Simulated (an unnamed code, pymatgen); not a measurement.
# Indexing a powder pattern

The list is the powder pattern of one crystalline phase, taken with neutrons of λ = 2.0775 Å. It contains Nb, Zr and N. Its calculated density is 6.93 g/cm³.

Simulated with pymatgen: kinematic powder neutron diffraction, constant wavelength, bound coherent scattering lengths of natural elements, Lorentz factor 1/(sin² θ cos θ), nuclear scattering alone; no thermal factor. Listed are lines of intensity 2 or more between 0° and 120°.

| 2θ (°) | d (Å) | I |
| --- | --- | --- |
| 26.687 | 4.5009 | 19.4 |
| 38.099 | 3.1826 | 19.1 |
| 47.123 | 2.5986 | 37.6 |
| 54.977 | 2.2505 | 85.4 |
| 62.136 | 2.0129 | 17.7 |
| 68.847 | 1.8375 | 14.6 |
| 81.500 | 1.5913 | 100.0 |
| 87.634 | 1.5003 | 14.6 |
| 93.741 | 1.4233 | 10.6 |
| 99.891 | 1.3571 | 43.8 |
| 106.158 | 1.2993 | 56.0 |
| 112.632 | 1.2483 | 10.5 |
| 119.429 | 1.2029 | 20.5 |

Find the lattice, the cell and the symmetry.

Take 1/d² = (2 sin θ/λ)² for each line. The values are whole multiples N of one number, 0.049362 Å⁻², so the metric is cubic with N = h² + k² + l².

```
 2θ (°)  1/d² (Å⁻²)   N       hkl  a = d√N (Å)
 26.687     0.04936   1       100       4.5009
 38.099     0.09873   2       110       4.5009
 47.123     0.14809   3       111       4.5009
 54.977     0.19745   4       200       4.5009
 62.136     0.24681   5       210       4.5009
 68.847     0.29617   6       211       4.5009
 81.500     0.39490   8       220       4.5009
 87.634     0.44426   9  221, 300       4.5009
 93.741     0.49363  10       310       4.5009
 99.891     0.54299  11       311       4.5009
106.158     0.59235  12       222       4.5009
112.632     0.64171  13       320       4.5009
119.429     0.69108  14       321       4.5009
```

Cell: a = 4.5009 Å; volume 91.2 Å³.

In the true structure no condition holds for general hkl: the lattice is primitive. The space group sets no further condition on zones or rows. Absences alone leave P23, Pm-3, P432, P-43m and Pm-3m; intensities must choose among them.

The cell's mass is ρV/1.6605 = 381 u, which 1 × Zr3NbN (380.59 u each) matches.

Structure used (Zr₃NbN, Pm-3m (no. 221)):

```csv
site,atom,x,y,z
1a,Nb,0,0,0
3c,Zr,1/2,1/2,0
1b,N,1/2,1/2,1/2
```

A made-up structure: cell and coordinates come from a PBE relaxation of a made-up starting structure.

Wall times of the underlying runs (Zr3NbN), all on 4 threads of Arm Neoverse V1, shared host:

| program | run | level | atoms | k-mesh | cutoff | wall time |
| --- | --- | --- | --- | --- | --- | --- |
| pymatgen | neutron powder pattern | – | – | – | – | 1.4 s |
| unnamed code | cell relaxation | PBE | 5 | 6×6×6 | 420 eV | 5.6 s |

[Logs are printed without paths, hosts, clocks, repeated set-up lines and the standing remarks that a program may print on its own settings, such as how far it seeks lower states.]

[A formula made up here can match a known compound.]
